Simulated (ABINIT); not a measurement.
# KSnCl3 (Pm-3m): zone-centre phonons, part 4 of 4

Which modes does KSnCl3 (Pm-3m) have at the zone centre?

ABINIT 10.8.3; DFT PBEsol, scalar-relativistic, plane waves, PseudoDojo norm-conserving pseudopotentials.

So far. Step 6 (Zone-centre response): The acoustic modes at Γ come out as far as 3.0 cm⁻¹ from zero, where they should vanish, a small numerical error. The lowest optical mode is imaginary, 73i cm⁻¹, an instability at this level and on this k mesh. Step 7 (Modes with the sum rule): The rule also moves an optical mode by 0.6 cm⁻¹. The relaxed cell has a = 5.499 Å (conventional setting).

The structure was built from a prototype and need not be the compound's stable phase.

### Step 8. Sum rules set otherwise (asr 0)

Without the rule the raw error of the acoustic modes shows.

anaddb.abi reads:

```
ddb_filepath "gamma_DDB"
output_file "anaddb.abo"
outdata_prefix "anaddb"
asr 0
chneut 0
enunit 2
eivec 1
nph1l 1
qph1l 0.0 0.0 0.0 1.0
```

mrgddb.in reads:

```
gamma_DDB
merged
2
dfpt_gammao_DDB
gso_DDB
```

Command:

```sh
> mrgddb < mrgddb.in > mrgddb.log
> OMP_NUM_THREADS=1 anaddb anaddb.abi > anaddb.log
```

anaddb.abo, the main output file:

```text
-outvars_anaddb: echo values of input variables ----------------------

 Miscellaneous information :
      enunit         2
       eivec         1
      chneut         0
 First list of wavevector (reduced coord.) :
       nph1l         1
       qph1l
                     0.00000000E+00  0.00000000E+00  0.00000000E+00    1.000E+00

================================================================================

 read the DDB information and perform some checks

  ==== Info on the Cryst% object ====
 Real(R)+Recip(G) space primitive vectors, cartesian coordinates (Bohr,Bohr^-1):
 R(1)= 10.3917438  0.0000000  0.0000000  G(1)=  0.0962302  0.0000000  0.0000000
 R(2)=  0.0000000 10.3917438  0.0000000  G(2)=  0.0000000  0.0962302  0.0000000
 R(3)=  0.0000000  0.0000000 10.3917438  G(3)=  0.0000000  0.0000000  0.0962302
 Unit cell volume ucvol=  1.1221871E+03 bohr^3
 Angles (23,13,12)=  9.00000000E+01  9.00000000E+01  9.00000000E+01 degrees
 Time-reversal symmetry is present
 Reduced atomic positions [iatom, xred, symbol]:
    1)    0.0000000  0.0000000  0.0000000   K
    2)    0.5000000  0.5000000  0.5000000  Sn
    3)    0.5000000  0.5000000  0.0000000  Cl
    4)    0.5000000  0.0000000  0.5000000  Cl
    5)    0.0000000  0.5000000  0.5000000  Cl

 DDB file with 3 blocks has been read.

================================================================================

 Treat the first list of vectors

  Phonon wavevector (reduced coordinates) :  0.00000  0.00000  0.00000
 Phonon energies in Hartree :
  -3.309294E-04 -3.309294E-04 -3.309294E-04 -1.563294E-04 -1.563294E-04
  -1.563294E-04 -1.372631E-05 -1.372631E-05 -1.372631E-05  9.492531E-05
   9.492531E-05  9.492531E-05  3.812311E-04  3.812311E-04  3.812311E-04
 Phonon energies in meV     :
- -9.005048E+00 -9.005048E+00 -9.005048E+00 -4.253941E+00 -4.253941E+00
- -4.253941E+00 -3.735120E-01 -3.735120E-01 -3.735120E-01  2.583049E+00
-  2.583049E+00  2.583049E+00  1.037383E+01  1.037383E+01  1.037383E+01
 Phonon frequencies in cm-1    :
- -7.263061E+01 -7.263061E+01 -7.263061E+01 -3.431035E+01 -3.431035E+01
- -3.431035E+01 -3.012578E+00 -3.012578E+00 -3.012578E+00  2.083370E+01
-  2.083370E+01  2.083370E+01  8.367056E+01  8.367056E+01  8.367056E+01
 Phonon frequencies in Thz     :
- -2.177411E+00 -2.177411E+00 -2.177411E+00 -1.028598E+00 -1.028598E+00
- -1.028598E+00 -9.031481E-02 -9.031481E-02 -9.031481E-02  6.245785E-01
-  6.245785E-01  6.245785E-01  2.508380E+00  2.508380E+00  2.508380E+00
 Phonon energies in Kelvin  :
- -1.044992E+02 -1.044992E+02 -1.044992E+02 -4.936493E+01 -4.936493E+01
- -4.936493E+01 -4.334427E+00 -4.334427E+00 -4.334427E+00  2.997504E+01
-  2.997504E+01  2.997504E+01  1.203833E+02  1.203833E+02  1.203833E+02

 Eigendisplacements
 (will be given, for each mode : in cartesian coordinates
   for each atom the real part of the displacement vector,
   then the imaginary part of the displacement vector - absolute values smaller than 1.0d-7 are set to zero)
  Mode number    1   Energy   -3.309294E-04
 Attention : low frequency mode.
   (Could be unstable or acoustic mode)
-  1  0.00000000E+00  0.00000000E+00  2.48337164E-03
-     0.00000000E+00  0.00000000E+00  0.00000000E+00
-  2  0.00000000E+00  0.00000000E+00 -2.68357410E-05
-     0.00000000E+00  0.00000000E+00  0.00000000E+00
-  3  0.00000000E+00  0.00000000E+00  1.15821958E-03
-     0.00000000E+00  0.00000000E+00  0.00000000E+00
-  4  0.00000000E+00  0.00000000E+00 -1.91420834E-03
-     0.00000000E+00  0.00000000E+00  0.00000000E+00
-  5  0.00000000E+00  0.00000000E+00 -1.91420834E-03
-     0.00000000E+00  0.00000000E+00  0.00000000E+00
  Mode number    2   Energy   -3.309294E-04
 Attention : low frequency mode.
   (Could be unstable or acoustic mode)
-  1  0.00000000E+00 -2.48337164E-03  0.00000000E+00
-     0.00000000E+00  0.00000000E+00  0.00000000E+00
-  2  0.00000000E+00  2.68357410E-05  0.00000000E+00
-     0.00000000E+00  0.00000000E+00  0.00000000E+00
-  3  0.00000000E+00  1.91420834E-03  0.00000000E+00
-     0.00000000E+00  0.00000000E+00  0.00000000E+00
-  4  0.00000000E+00 -1.15821958E-03  0.00000000E+00
-     0.00000000E+00  0.00000000E+00  0.00000000E+00
-  5  0.00000000E+00  1.91420834E-03  0.00000000E+00
-     0.00000000E+00  0.00000000E+00  0.00000000E+00
  Mode number    3   Energy   -3.309294E-04
 Attention : low frequency mode.
   (Could be unstable or acoustic mode)
-  1  2.48337164E-03  0.00000000E+00  0.00000000E+00
-     0.00000000E+00  0.00000000E+00  0.00000000E+00
-  2 -2.68357410E-05  0.00000000E+00  0.00000000E+00
-     0.00000000E+00  0.00000000E+00  0.00000000E+00
-  3 -1.91420834E-03  0.00000000E+00  0.00000000E+00
-     0.00000000E+00  0.00000000E+00  0.00000000E+00
-  4 -1.91420834E-03  0.00000000E+00  0.00000000E+00
-     0.00000000E+00  0.00000000E+00  0.00000000E+00
-  5  1.15821958E-03  0.00000000E+00  0.00000000E+00
-     0.00000000E+00  0.00000000E+00  0.00000000E+00
  Mode number    4   Energy   -1.563294E-04
 Attention : low frequency mode.
   (Could be unstable or acoustic mode)
-  1  0.00000000E+00  0.00000000E+00  0.00000000E+00
-     0.00000000E+00  0.00000000E+00  0.00000000E+00
-  2  0.00000000E+00  0.00000000E+00  0.00000000E+00
-     0.00000000E+00  0.00000000E+00  0.00000000E+00
-  3  0.00000000E+00  0.00000000E+00  0.00000000E+00
-     0.00000000E+00  0.00000000E+00  0.00000000E+00
-  4  0.00000000E+00  0.00000000E+00  2.78150787E-03
-     0.00000000E+00  0.00000000E+00  0.00000000E+00
-  5  0.00000000E+00  0.00000000E+00 -2.78150787E-03
-     0.00000000E+00  0.00000000E+00  0.00000000E+00
  Mode number    5   Energy   -1.563294E-04
 Attention : low frequency mode.
   (Could be unstable or acoustic mode)
-  1  0.00000000E+00  0.00000000E+00  0.00000000E+00
-     0.00000000E+00  0.00000000E+00  0.00000000E+00
-  2  0.00000000E+00  0.00000000E+00  0.00000000E+00
-     0.00000000E+00  0.00000000E+00  0.00000000E+00
-  3  0.00000000E+00  2.78150787E-03  0.00000000E+00
-     0.00000000E+00  0.00000000E+00  0.00000000E+00
-  4  0.00000000E+00  0.00000000E+00  0.00000000E+00
-     0.00000000E+00  0.00000000E+00  0.00000000E+00
-  5  0.00000000E+00 -2.78150787E-03  0.00000000E+00
-     0.00000000E+00  0.00000000E+00  0.00000000E+00
  Mode number    6   Energy   -1.563294E-04
 Attention : low frequency mode.
   (Could be unstable or acoustic mode)
-  1  0.00000000E+00  0.00000000E+00  0.00000000E+00
-     0.00000000E+00  0.00000000E+00  0.00000000E+00
-  2  0.00000000E+00  0.00000000E+00  0.00000000E+00
-     0.00000000E+00  0.00000000E+00  0.00000000E+00
-  3  2.78150787E-03  0.00000000E+00  0.00000000E+00
-     0.00000000E+00  0.00000000E+00  0.00000000E+00
-  4 -2.78150787E-03  0.00000000E+00  0.00000000E+00
-     0.00000000E+00  0.00000000E+00  0.00000000E+00
-  5  0.00000000E+00  0.00000000E+00  0.00000000E+00
-     0.00000000E+00  0.00000000E+00  0.00000000E+00
  Mode number    7   Energy   -1.372631E-05
 Attention : low frequency mode.
   (Could be unstable or acoustic mode)
-  1  0.00000000E+00  0.00000000E+00 -1.58870604E-03
-     0.00000000E+00  0.00000000E+00  0.00000000E+00
-  2  0.00000000E+00  0.00000000E+00 -1.40693079E-03
-     0.00000000E+00  0.00000000E+00  0.00000000E+00
-  3  0.00000000E+00  0.00000000E+00 -1.27519557E-03
-     0.00000000E+00  0.00000000E+00  0.00000000E+00
-  4  0.00000000E+00  0.00000000E+00 -1.48927924E-03
-     0.00000000E+00  0.00000000E+00  0.00000000E+00
-  5  0.00000000E+00  0.00000000E+00 -1.48927924E-03
-     0.00000000E+00  0.00000000E+00  0.00000000E+00
  Mode number    8   Energy   -1.372631E-05
 Attention : low frequency mode.
   (Could be unstable or acoustic mode)
-  1  0.00000000E+00  1.58870604E-03  0.00000000E+00
-     0.00000000E+00  0.00000000E+00  0.00000000E+00
-  2  0.00000000E+00  1.40693079E-03  0.00000000E+00
-     0.00000000E+00  0.00000000E+00  0.00000000E+00
-  3  0.00000000E+00  1.48927924E-03  0.00000000E+00
-     0.00000000E+00  0.00000000E+00  0.00000000E+00
-  4  0.00000000E+00  1.27519557E-03  0.00000000E+00
-     0.00000000E+00  0.00000000E+00  0.00000000E+00
-  5  0.00000000E+00  1.48927924E-03  0.00000000E+00
-     0.00000000E+00  0.00000000E+00  0.00000000E+00
  Mode number    9   Energy   -1.372631E-05
 Attention : low frequency mode.
   (Could be unstable or acoustic mode)
-  1  1.58870604E-03  0.00000000E+00  0.00000000E+00
-     0.00000000E+00  0.00000000E+00  0.00000000E+00
-  2  1.40693079E-03  0.00000000E+00  0.00000000E+00
-     0.00000000E+00  0.00000000E+00  0.00000000E+00
-  3  1.48927924E-03  0.00000000E+00  0.00000000E+00
-     0.00000000E+00  0.00000000E+00  0.00000000E+00
-  4  1.48927924E-03  0.00000000E+00  0.00000000E+00
-     0.00000000E+00  0.00000000E+00  0.00000000E+00
-  5  1.27519557E-03  0.00000000E+00  0.00000000E+00
-     0.00000000E+00  0.00000000E+00  0.00000000E+00
  Mode number   10   Energy    9.492531E-05
-  1  0.00000000E+00  0.00000000E+00 -2.23910906E-03
-     0.00000000E+00  0.00000000E+00  0.00000000E+00
-  2  0.00000000E+00  0.00000000E+00  5.81496123E-04
-     0.00000000E+00  0.00000000E+00  0.00000000E+00
-  3  0.00000000E+00  0.00000000E+00  2.75483100E-03
-     0.00000000E+00  0.00000000E+00  0.00000000E+00
-  4  0.00000000E+00  0.00000000E+00 -7.82015801E-04
-     0.00000000E+00  0.00000000E+00  0.00000000E+00
-  5  0.00000000E+00  0.00000000E+00 -7.82015801E-04
-     0.00000000E+00  0.00000000E+00  0.00000000E+00
  Mode number   11   Energy    9.492531E-05
-  1  0.00000000E+00  2.23910906E-03  0.00000000E+00
-     0.00000000E+00  0.00000000E+00  0.00000000E+00
-  2  0.00000000E+00 -5.81496123E-04  0.00000000E+00
-     0.00000000E+00  0.00000000E+00  0.00000000E+00
-  3  0.00000000E+00  7.82015801E-04  0.00000000E+00
-     0.00000000E+00  0.00000000E+00  0.00000000E+00
-  4  0.00000000E+00 -2.75483100E-03  0.00000000E+00
-     0.00000000E+00  0.00000000E+00  0.00000000E+00
-  5  0.00000000E+00  7.82015801E-04  0.00000000E+00
-     0.00000000E+00  0.00000000E+00  0.00000000E+00
  Mode number   12   Energy    9.492531E-05
-  1  2.23910906E-03  0.00000000E+00  0.00000000E+00
-     0.00000000E+00  0.00000000E+00  0.00000000E+00
-  2 -5.81496123E-04  0.00000000E+00  0.00000000E+00
-     0.00000000E+00  0.00000000E+00  0.00000000E+00
-  3  7.82015801E-04  0.00000000E+00  0.00000000E+00
-     0.00000000E+00  0.00000000E+00  0.00000000E+00
-  4  7.82015801E-04  0.00000000E+00  0.00000000E+00
-     0.00000000E+00  0.00000000E+00  0.00000000E+00
-  5 -2.75483100E-03  0.00000000E+00  0.00000000E+00
-     0.00000000E+00  0.00000000E+00  0.00000000E+00
  Mode number   13   Energy    3.812311E-04
-  1  0.00000000E+00  0.00000000E+00  5.71012910E-04
-     0.00000000E+00  0.00000000E+00  0.00000000E+00
-  2  0.00000000E+00  0.00000000E+00 -1.51751927E-03
-     0.00000000E+00  0.00000000E+00  0.00000000E+00
-  3  0.00000000E+00  0.00000000E+00  2.21740431E-03
-     0.00000000E+00  0.00000000E+00  0.00000000E+00
-  4  0.00000000E+00  0.00000000E+00  1.11493995E-03
-     0.00000000E+00  0.00000000E+00  0.00000000E+00
-  5  0.00000000E+00  0.00000000E+00  1.11493995E-03
-     0.00000000E+00  0.00000000E+00  0.00000000E+00
  Mode number   14   Energy    3.812311E-04
-  1  0.00000000E+00 -5.71012910E-04  0.00000000E+00
-     0.00000000E+00  0.00000000E+00  0.00000000E+00
-  2  0.00000000E+00  1.51751927E-03  0.00000000E+00
-     0.00000000E+00  0.00000000E+00  0.00000000E+00
-  3  0.00000000E+00 -1.11493995E-03  0.00000000E+00
-     0.00000000E+00  0.00000000E+00  0.00000000E+00
-  4  0.00000000E+00 -2.21740431E-03  0.00000000E+00
-     0.00000000E+00  0.00000000E+00  0.00000000E+00
-  5  0.00000000E+00 -1.11493995E-03  0.00000000E+00
-     0.00000000E+00  0.00000000E+00  0.00000000E+00
  Mode number   15   Energy    3.812311E-04
-  1  5.71012910E-04  0.00000000E+00  0.00000000E+00
-     0.00000000E+00  0.00000000E+00  0.00000000E+00
-  2 -1.51751927E-03  0.00000000E+00  0.00000000E+00
-     0.00000000E+00  0.00000000E+00  0.00000000E+00
-  3  1.11493995E-03  0.00000000E+00  0.00000000E+00
-     0.00000000E+00  0.00000000E+00  0.00000000E+00
-  4  1.11493995E-03  0.00000000E+00  0.00000000E+00
-     0.00000000E+00  0.00000000E+00  0.00000000E+00
-  5  2.21740431E-03  0.00000000E+00  0.00000000E+00
-     0.00000000E+00  0.00000000E+00  0.00000000E+00

 Analysis of degeneracies and characters (maximum tolerance=1.00E-06 a.u.)
 For each vibration mode, or group of modes if degenerate,
 the characters are given for each symmetry operation (see the list in the log file).
 Symmetry characters of vibration mode #   1
       degenerate with vibration modes #   2 to    3
  3.0 -3.0 -1.0  1.0 -1.0  1.0 -1.0  1.0  1.0 -1.0 -1.0  1.0  1.0 -1.0 -1.0  1.0
 -0.0  0.0 -0.0  0.0  0.0 -0.0  0.0 -0.0  1.0 -1.0 -1.0  1.0 -1.0  1.0  1.0 -1.0
 -0.0  0.0  0.0 -0.0  0.0 -0.0 -0.0  0.0  1.0 -1.0  1.0 -1.0 -1.0  1.0 -1.0  1.0
 Symmetry characters of vibration mode #   4
       degenerate with vibration modes #   5 to    6
  3.0 -3.0 -1.0  1.0 -1.0  1.0 -1.0  1.0 -1.0  1.0  1.0 -1.0 -1.0  1.0  1.0 -1.0
  0.0 -0.0  0.0 -0.0 -0.0  0.0 -0.0  0.0 -1.0  1.0  1.0 -1.0  1.0 -1.0 -1.0  1.0
  0.0 -0.0 -0.0  0.0 -0.0  0.0  0.0 -0.0 -1.0  1.0 -1.0  1.0  1.0 -1.0  1.0 -1.0
 Symmetry characters of vibration mode #   7
       degenerate with vibration modes #   8 to    9
  3.0 -3.0 -1.0  1.0 -1.0  1.0 -1.0  1.0  1.0 -1.0 -1.0  1.0  1.0 -1.0 -1.0  1.0
 -0.0  0.0 -0.0  0.0  0.0 -0.0  0.0 -0.0  1.0 -1.0 -1.0  1.0 -1.0  1.0  1.0 -1.0
 -0.0  0.0  0.0 -0.0  0.0 -0.0 -0.0  0.0  1.0 -1.0  1.0 -1.0 -1.0  1.0 -1.0  1.0
 Symmetry characters of vibration mode #  10
       degenerate with vibration modes #  11 to   12
  3.0 -3.0 -1.0  1.0 -1.0  1.0 -1.0  1.0  1.0 -1.0 -1.0  1.0  1.0 -1.0 -1.0  1.0
 -0.0  0.0 -0.0  0.0  0.0 -0.0  0.0 -0.0  1.0 -1.0 -1.0  1.0 -1.0  1.0  1.0 -1.0
 -0.0  0.0  0.0 -0.0  0.0 -0.0 -0.0  0.0  1.0 -1.0  1.0 -1.0 -1.0  1.0 -1.0  1.0
 Symmetry characters of vibration mode #  13
       degenerate with vibration modes #  14 to   15
  3.0 -3.0 -1.0  1.0 -1.0  1.0 -1.0  1.0  1.0 -1.0 -1.0  1.0  1.0 -1.0 -1.0  1.0
  0.0 -0.0  0.0 -0.0 -0.0  0.0 -0.0  0.0  1.0 -1.0 -1.0  1.0 -1.0  1.0  1.0 -1.0
  0.0 -0.0 -0.0  0.0 -0.0  0.0  0.0 -0.0  1.0 -1.0  1.0 -1.0 -1.0  1.0 -1.0  1.0
-
```

Wall time 0.51 s (1 thread of Arm Neoverse V1, shared host).

Read from the output:

* highest optical zone-centre mode (no LO-TO term): 83.67 cm⁻¹
* lowest optical zone-centre mode: -72.63 cm⁻¹

Zone-centre frequencies as printed; negative means imaginary. Modes:

```csv
mode,frequency (cm⁻¹)
1,-72.63
2,-72.63
3,-72.63
4,-34.31
5,-34.31
6,-34.31
7,-3.01
8,-3.01
9,-3.01
10,20.83
11,20.83
12,20.83
13,83.67
14,83.67
15,83.67
```

### Step 9. Outcome

```yaml
space_group_after_relaxation: Pm-3m
volume_per_atom: 33.3 Å³
gap_on_the_k_mesh: 0.556 eV
highest_optical_zone_centre_mode_no_lo_to_term: 83.6 cm⁻¹
lowest_optical_zone_centre_mode: -72.4 cm⁻¹
imaginary_optical_modes_at_the_zone_centre_no_q_mesh_in_this_session: yes
```

What this shows: At the PBEsol level the optical modes of KSnCl3 (Pm-3m) at the zone centre run from 72i to 84 cm⁻¹, so the structure is a saddle point, with 6 modes beyond 10i cm⁻¹ there. A gap of 0.56 eV stands on the final mesh although smearing was kept, so ε∞, Born charges and the LO-TO term are missing. These are harmonic frequencies at zero temperature: anharmonic shifts and linewidths and thermal expansion are left out. In a metal the frequencies hang on the k mesh and the smearing, most of all near Kohn anomalies. The structure is a hypothetical one, built on a prototype.

[Host names and launcher messages were left out of these logs when they were recorded.]

[Logs are printed without paths, hosts, clocks, repeated set-up lines and the standing remarks that a program may print on its own settings, such as how far it seeks lower states.]

[Hosts, paths, dates, database ids (printed as entryN), source tags and the programs' standing remarks are cut or masked in the printed files.]
